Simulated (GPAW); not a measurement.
Computed results, one entry a study.

```
Hf2COS MXene monolayer in an electric field
1.0
     3.34342    0.00000    0.00000
    -1.67171    2.89549    0.00000
     0.00000    0.00000   19.21070
S Hf C O
1 2 1 1
Direct
  0.33333 0.66667 0.36438
  0.66667 0.33333 0.44766
  0.33333 0.66667 0.58862
  0.00000 0.00000 0.51661
  0.66667 0.33333 0.63562
# method: GPAW, PAW setups; slab in vacuum (and 2 further levels or steps)
# program: GPAW 26.7.0
# settings of one run: mode pw, cutoff 500 eV, PBE, k mesh (12, 12), fermi-dirac smearing, smearing width 0.05 eV, nbands 160, dipole on, probe 4.8 Å, vac 7 Å
# cost: 10 runs, 41 min in all on 1 thread of AMD EPYC 7R13 (Zen 3), shared host (the runs of this entry)
# notes: The relaxation of atoms and cell ran in a fully periodic cell without the dipole layer, so the atoms of this polar layer felt a small spurious field. The layer’s cell and atoms come from the relaxation; spin-orbit coupling and temperature are left out.
# work function, upper and lower face: 4.653 and 6.029 eV
# dipole along the normal: 0.0735 e Å
# induced dipole per field: 0.353 e Å per V/Å
# out-of-plane polarisability per area, α/(ε0 A): 6.60 Å
```

[Logs are printed without paths, hosts, clocks, repeated set-up lines and the standing remarks that a program may print on its own settings, such as how far it seeks lower states.]

[Hosts, paths, dates, database ids (printed as entryN), source tags and the programs' standing remarks are cut or masked in the printed files.]
